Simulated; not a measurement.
Computed results, one entry a study.

The Ti2CO2 MXene bilayer (AA) between two gates. The cell holds 10 atoms: 4 O, 4 Ti and 2 C. Cell: a = 3.012 Å, b = 3.012 Å, c = 53.471 Å, α = 90.0°, β = 90.0°, γ = 120.0°. Regions: layer 1: Ti2CO2 MXene, 5 atoms (2 O, 2 Ti and 1 C); layer 2: Ti2CO2 MXene, 5 atoms (2 O, 2 Ti and 1 C). Vacuum lies along c. The calculation used plane-wave DFT, PBE-D3(BJ), built-in PAW (and 1 further level or step), with cutoff 420 eV, 30×30×1 k-mesh, Fermi-Dirac occupations, smearing width 0.02585 eV, 2 layers, stack Ti2CO2 MXene bilayer (AA), gates two, opposite, displacement field 0, PAW set soft 2, distance from the layer to a gate 5 Å in one of its runs. The gap with uncharged gates is 0.191 eV, the electrostatic distance between the gates is 9.80 Å and the geometric distance between the gates is 21.3 Å. The gap at 5.43 V/nm is none. It took 9 runs, 25 min in all on 4 threads of Arm Neoverse V2, shared host (the runs of this entry). The gap of 0.19 eV is closed at 5.4 V/nm. The layers screen the field: the voltage is that of a vacuum gap 11.5 Å narrower than the real distance. The program's warnings: xc potential rough in thin density. The MXene's terminations sit over the metal atoms of its far layer; the site over carbon or nitrogen, which some compounds prefer, was not run.

[Hosts, paths, dates, database ids (printed as entryN), source tags and the programs' standing remarks are cut or masked in the printed files.]

[Maps of the electrostatic potential energy from the program leave out the sawtooth potential of an applied field or a dipole correction, so their vacuum need not be flat; planar profiles and work functions include it.]
